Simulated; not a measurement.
# NaH/NaF: band offsets and transmission through a thin layer, part 2 of 6

Is the second crystal in NaH/NaF a barrier for electrons, for holes, or both? The lead is NaH rock salt(001) and the layer set into it NaF rock salt(001), on a common net of side 3.422 Å (+0.0 % and +3.0 % against typed lattice constants near PBE's). Layer spacings come from each crystal relaxed along the normal on that net, and the joins take the mean spacing. The first steps treat the bulk crystals alone. PBEsol has lattice constants of its own, so the true strain differs.

PBEsol DFT, plane waves, PAW files (the session's first sound run).

So far. Step 3 (Band edges, strain -0.0001, crystal NaH rock salt(001)): The searched edges give 3.58 eV, against 3.58 eV on the mesh.

### Step 4. Relaxing along the normal, strain 0.0297, crystal NaF rock salt(001)

System of this step: NaF. Symmetry: I4/mmm, No. 139, tetragonal system. Conventional cell: a = 3.422 Å, b = 3.422 Å, c = 4.602 Å, α = 90.00°, β = 90.00°, γ = 90.00°. F has 6 Na at 2.30 to 2.42 Å nearest. Nearest to Na lie 6 F at 2.30 to 2.42 Å. Farther neighbours and most contacts between anions are not listed.

The crystal is held to the common net and relaxed along the normal.

The input, input.yaml:

```yaml
crystal:
  lattice:
    - [3.422, 0.0, 0.0]
    - [0.0, 3.422, 0.0]
    - [0.0, 0.0, 4.6023928327]
  atoms:
    - { symbol: F, position: [0.0, 0.0, 0.0] }
    - { symbol: Na, position: [0.5, 0.5, 0.0] }
    - { symbol: F, position: [0.5, 0.5, 0.5] }
    - { symbol: Na, position: [0.0, 0.0, 0.5] }
kpoints:
  mp_grid: { grid: [8, 8, 6] }
scf:
  occupations: { method: fixed }
  max_iter: 120
hamiltonian:
  xc: pbesol
output: {}
relax:
  f_tol: 0.01
  max_steps: 40
  cell: { fix: [a, b, angles] }
```

On the command line:

```bash
$ dft run input.yaml --threads 4 --pin off --max-ram 8192MiB --backend cpu --events-out ev --progress --plain --runs-dir out
```

Numbers of over 12 decimals in the logs are rounded to 6 here.

The log of the run:

```text
[...]
Crystal: 4 atoms, lattice volume = 53.894 Å³
Basis set: ecut = 420 eV, 1051 PW (Γ), exchange–correlation on 48×48×64 points (8 copies of the dense FFT grid, shifted against one another)
Bands: 20, of which v1, the nominal top of the filled ones, is band 16 counted from 1 (15 counted from 0)
Symmetry: 32 space group operations
[...]
k-points: 60 of 384
[...]
SCF iter   1: F=—  HF=-4557.796054 eV  |F-HF|=—  |Δ(HF+E_count)|=         —  Δρ=1.15e-2  dr2=4.33e-2  ethr=1.77e-3  ⟨swp⟩=4.4  Hψ=4664  notcnv=0  defer=107
[...]
SCF iter   6: F=-4557.781940 eV  HF=-4557.781940 eV  |F-HF|=4.45e-9  |Δ(HF+E_count)|=   1.85e-8  Δρ=2.66e-6  dr2=8.51e-10  ethr=7.16e-11  ⟨swp⟩=2.0  Hψ=3603  notcnv=0
SCF 1 converged in 6 iterations: F = -4557.781940 eV  dr2 = 8.51e-10
[...]
relax step   1: F+E_penalty+E_count = -4557.78194050 eV  Δ(F+E_penalty+E_count) = +0.000e0 eV  max|allowed force component| = 1.379e-29 eV/Å  Δτ_max = 0.0000 Å  P = -3.085 GPa  Ω = 53.894 Å³  fix = [a, b, alpha, beta, gamma]  reactions: a -3.982, b -3.982 GPa  (6 SCF iters, dr2 threshold 1.00e-7 eV, accepted)
Crystal: 4 atoms, lattice volume = 53.718 Å³
[...]
SCF iter   1: F=—  HF=-4557.784169 eV  |F-HF|=—  |Δ(HF+E_count)|=         —  Δρ=3.60e-4  dr2=6.08e-5  ethr=1.69e-7  ⟨swp⟩=2.0  Hψ=5450  notcnv=0  defer=52
automatic band count: iteration 1 solves 19 bands in place of 20: the levels show a gap, and the empty bands left out lie too high to hold charge; the band table lists the bands solved (type scf.n_extra_bands for more)
[...]
SCF iter   2: F=—  HF=-4557.783687 eV  |F-HF|=—  |Δ(HF+E_count)|=   4.81e-4  Δρ=2.55e-4  dr2=1.53e-5  ethr=1.69e-7  ⟨swp⟩=2.0  Hψ=2179  notcnv=0  defer=55
[...]
SCF iter   4: F=-4557.783684 eV  HF=-4557.783684 eV  |F-HF|=7.34e-8  |Δ(HF+E_count)|=   3.18e-7  Δρ=3.11e-5  dr2=3.09e-7  ethr=1.25e-9  ⟨swp⟩=3.0  Hψ=4318  notcnv=0
SCF 2 converged in 4 iterations: F = -4557.783684 eV  dr2 = 3.09e-7
relax step   2: F+E_penalty+E_count = -4557.78368381 eV  Δ(F+E_penalty+E_count) = -1.743e-3 eV  max|allowed force component| = 7.494e-30 eV/Å  Δτ_max = 0.0000 Å  P = -2.921 GPa  Ω = 53.718 Å³  energy of the carried Pulay correction = +5.156e-4 eV  fix = [a, b, alpha, beta, gamma]  reactions: a -3.914, b -3.914 GPa  (4 SCF iters, dr2 threshold 4.00e-7 eV, accepted)
Crystal: 4 atoms, lattice volume = 53.255 Å³
Basis set: ecut = 420 eV, 1035 PW (Γ), exchange–correlation on 48×48×64 points (8 copies of the dense FFT grid, shifted against one another)
[...]
SCF iter   5: F=-4557.786335 eV  HF=-4557.786335 eV  |F-HF|=9.35e-10  |Δ(HF+E_count)|=   3.25e-7  Δρ=1.99e-5  dr2=1.35e-7  ethr=1.25e-9  ⟨swp⟩=2.4  Hψ=4481  notcnv=0
SCF 3 converged in 5 iterations: F = -4557.786335 eV  dr2 = 1.35e-7
relax step   3: F+E_penalty+E_count = -4557.78633486 eV  Δ(F+E_penalty+E_count) = -2.651e-3 eV  max|allowed force component| = 9.885e-30 eV/Å  Δτ_max = 0.0000 Å  P = -2.469 GPa  Ω = 53.255 Å³  energy of the carried Pulay correction = +1.878e-3 eV  fix = [a, b, alpha, beta, gamma]  reactions: a -3.734, b -3.734 GPa  (5 SCF iters, dr2 threshold 4.00e-7 eV, accepted)
[...]
relax step   4: F+E_penalty+E_count = -4557.78625550 eV  Δ(F+E_penalty+E_count) = +7.936e-5 eV  max|allowed force component| = 5.319e-30 eV/Å  Δτ_max = 0.0000 Å  P = -2.498 GPa  Ω = 53.283 Å³  energy of the carried Pulay correction = +1.794e-3 eV  fix = [a, b, alpha, beta, gamma]  reactions: a -3.745, b -3.745 GPa  (4 SCF iters, dr2 threshold 9.50e-9 eV, accepted)
[...]
relax step   5: F+E_penalty+E_count = -4557.78470733 eV  Δ(F+E_penalty+E_count) = +1.548e-3 eV  max|allowed force component| = 4.579e-30 eV/Å  Δτ_max = 0.0000 Å  P = -2.561 GPa  Ω = 53.283 Å³  fix = [a, b, alpha, beta, gamma]  reactions: a -3.784, b -3.784 GPa  stress off target by 1.14e-1 GPa on what of the cell is left free  SCF on the basis re-selected at this cell (its energy is not comparable with the rows above)  (7 SCF iters)
[...]
relax step   6: F+E_penalty+E_count = -4557.78486913 eV  Δ(F+E_penalty+E_count) = -1.618e-4 eV  max|allowed force component| = 4.955e-30 eV/Å  Δτ_max = 0.0000 Å  P = -2.513 GPa  Ω = 53.234 Å³  energy of the carried Pulay correction = +1.436e-4 eV  fix = [a, b, alpha, beta, gamma]  reactions: a -3.767, b -3.767 GPa  (4 SCF iters, dr2 threshold 3.26e-8 eV, accepted)
[...]
SCF iter   6: F=-4557.784684 eV  HF=-4557.784684 eV  |F-HF|=4.55e-12  |Δ(HF+E_count)|=  6.37e-12  Δρ=2.01e-7  dr2=7.24e-12  ethr=1.00e-12  ⟨swp⟩=4.0  Hψ=3937  notcnv=0
SCF 7 converged in 6 iterations: F = -4557.784684 eV  dr2 = 7.24e-12
relax step   7: F+E_penalty+E_count = -4557.78468386 eV  Δ(F+E_penalty+E_count) = +1.853e-4 eV  max|allowed force component| = 1.072e-29 eV/Å  Δτ_max = 0.0000 Å  P = -2.516 GPa  Ω = 53.234 Å³  fix = [a, b, alpha, beta, gamma]  reactions: a -3.768, b -3.768 GPa  stress off target by 1.16e-2 GPa on what of the cell is left free  SCF on the basis re-selected at this cell (its energy is not comparable with the rows above)  (6 SCF iters)
[...]
SCF converged after 6 iterations
Free energy (F): -4557.784684 eV
[...]
Internal energy: -4557.784684 eV  (E = F + TS)
E sigma→0 (E₀):  -4557.784684 eV
Fermi energy:    0.456313 eV
[...]
--- Stress (GPa, compression-positive) ---
       -3.767867      -0.000000       0.000000
       -0.000000      -3.767867       0.000000
        0.000000       0.000000      -0.011588
  P = ⅓ Tr σ = -2.5158 GPa (-25.158 kbar)
--- Relaxed structure (5 steps of the walk, 5 accepted, 2 SCFs on fresh bases) ---
[...]
cell:  # Å, volume = 53.2341 Å³
    - [3.422, 0, 0.0]
    - [0, 3.422, 0.0]
    - [0.0, 0.0, 4.546004]
  atoms:
    - { symbol: F, position: [0, 0, 0] }
    - { symbol: Na, position: [0.5, 0.5, 0] }
    - { symbol: F, position: [0.5, 0.5, 0.5] }
    - { symbol: Na, position: [0, 0, 0.5] }
```

It took 3.7 s on 4 threads of Arm Neoverse V2, shared host; peak memory 0.35 GiB; 13 s of CPU time.

Step by step:

```
step  energy less that of the first step (eV)  largest force component (eV/Å)  pressure (GPa)  volume (Å³)
   1                                   0.0000                          0.0000           -3.09        53.89
   2                                  -0.0017                          0.0000           -2.92        53.72
   3                                  -0.0044                          0.0000           -2.47        53.25
   4                                  -0.0043                          0.0000           -2.50        53.28
  5*                                  -0.0028                          0.0000           -2.56        53.28
   6                                  -0.0029                          0.0000           -2.51        53.23
  7*                                  -0.0027                          0.0000           -2.52        53.23
```

Relaxation steps marked * repeat the geometry before them on a plane-wave basis chosen anew for their cell, so energy and pressure can jump there.

The run keeps the 32 symmetry operations that it works with, so distortions that break them were not tested.

```
conventional cell, symmetrised  before  after  change
                         a (Å)   3.422  3.422  +0.0 %
                         b (Å)   3.422  3.422  +0.0 %
                         c (Å)   4.602  4.546  -1.2 %
              volume (Å³/atom)   13.47  13.31  -1.2 %
```

Final coordinates:

```xyz
4
Lattice="3.4220 0.0000 0.0000 0.0000 3.4220 0.0000 0.0000 0.0000 4.5460" Properties=species:S:1:pos:R:3 pbc="T T T"
F     0.0000    0.0000    0.0000
Na    1.7110    1.7110    0.0000
F     1.7110    1.7110    2.2730
Na    0.0000    0.0000    2.2730
```

Numbers from this step:

| Property | Result |
| --- | --- |
| free energy | -4557.7847 eV |
| Fermi energy | 0.4563 eV |
| pressure | -2.516 GPa |

The cell shrank by 1.2 % in volume.

### Step 5. The bulk crystal and its band edges, strain 0.0297, crystal NaF rock salt(001)

The band edges of the next crystal.

input.yaml: that of step 4 with these lines changed.

```diff
@@ -4,3 +4,3 @@
     - [0.0, 3.422, 0.0]
-    - [0.0, 0.0, 4.6023928327]
+    - [0.0, 0.0, 4.5460037071]
   atoms:
@@ -12,2 +12,3 @@
   mp_grid: { grid: [8, 8, 6] }
+  band_path: { path: [VBM, CBM], npoints: 24 }
 scf:
@@ -17,6 +18,7 @@
   xc: pbesol
-output: {}
-relax:
-  f_tol: 0.01
-  max_steps: 40
-  cell: { fix: [a, b, angles] }
+output:
+  eigenvalues: true
+checkpoint:
+  write: NaF.run
+  compress: false
+  write_wavefunctions: false
```

The log of the run:

```text
[...]
Crystal: 4 atoms, lattice volume = 53.234 Å³
Basis set: ecut = 420 eV, 1035 PW (Γ)
Bands: 20, of which v1, the nominal top of the filled ones, is band 16 counted from 1 (15 counted from 0)
Symmetry: 32 space group operations
[...]
k-points: 60 of 384
[...]
SCF iter   1: F=—  HF=-4557.798681 eV  |F-HF|=—  |Δ(HF+E_count)|=         —  Δρ=1.16e-2  dr2=4.36e-2  ethr=1.77e-3  ⟨swp⟩=4.3  Hψ=4662  notcnv=0  defer=102
[...]
SCF iter   6: F=-4557.784946 eV  HF=-4557.784946 eV  |F-HF|=5.58e-10  |Δ(HF+E_count)|=   5.08e-8  Δρ=2.34e-6  dr2=1.41e-9  ethr=3.13e-10  ⟨swp⟩=4.2  Hψ=3550  notcnv=0
SCF 1 converged in 6 iterations: F = -4557.784946 eV  dr2 = 1.41e-9
[...]
SCF converged after 6 iterations
Free energy (F): -4557.784946 eV
[...]
Internal energy: -4557.784946 eV  (E = F + TS)
E sigma→0 (E₀):  -4557.784946 eV
Fermi energy:    0.456152 eV
[...]
--- Band table (eV; the first three rows and the last of 60) ---
  k-point 0: bands = [... 12 lower, 0.0119, 0.4387, 0.4562, 0.4562, 6.2944, 12.9510, 13.4586, 13.5843]
  k-point 1: bands = [... 12 lower, 0.0387, 0.2724, 0.4229, 0.4229, 6.6287, 11.7876, 13.1501, 15.3907]
  k-point 2: bands = [... 12 lower, 0.1131, 0.1131, 0.3352, 0.3352, 7.5093, 10.1836, 13.7465, 16.1075]
  k-point 59: bands = [... 12 lower, -0.3432, -0.3432, -0.1436, -0.1436, 12.9476, 12.9476, 12.9476, 12.9476]
```

The job ended after 1.4 s (4 threads; peak memory 0.33 GiB).

This step gave:

| Item | Value |
| --- | --- |
| free energy | -4557.7849 eV |
| Fermi energy | 0.4562 eV |
| gap on the k-mesh | 5.838 eV |
| gap on path | 5.838 eV, by band count; negative where bands overlap |
| edge places on path | 0, 0 1/A along the path |

Levels at VBM (eV): -1.14, -0.44, -0.44, -0.02, 0.00, 0.00, 5.84.

The searched edges give 5.84 eV, as on the mesh.

(Part 2 of 6 ends here.)

[Logs are printed without paths, hosts, clocks, repeated set-up lines and the standing remarks that a program may print on its own settings, such as how far it seeks lower states.]

[Hosts, paths, dates, database ids (printed as entryN), source tags and the programs' standing remarks are cut or masked in the printed files.]
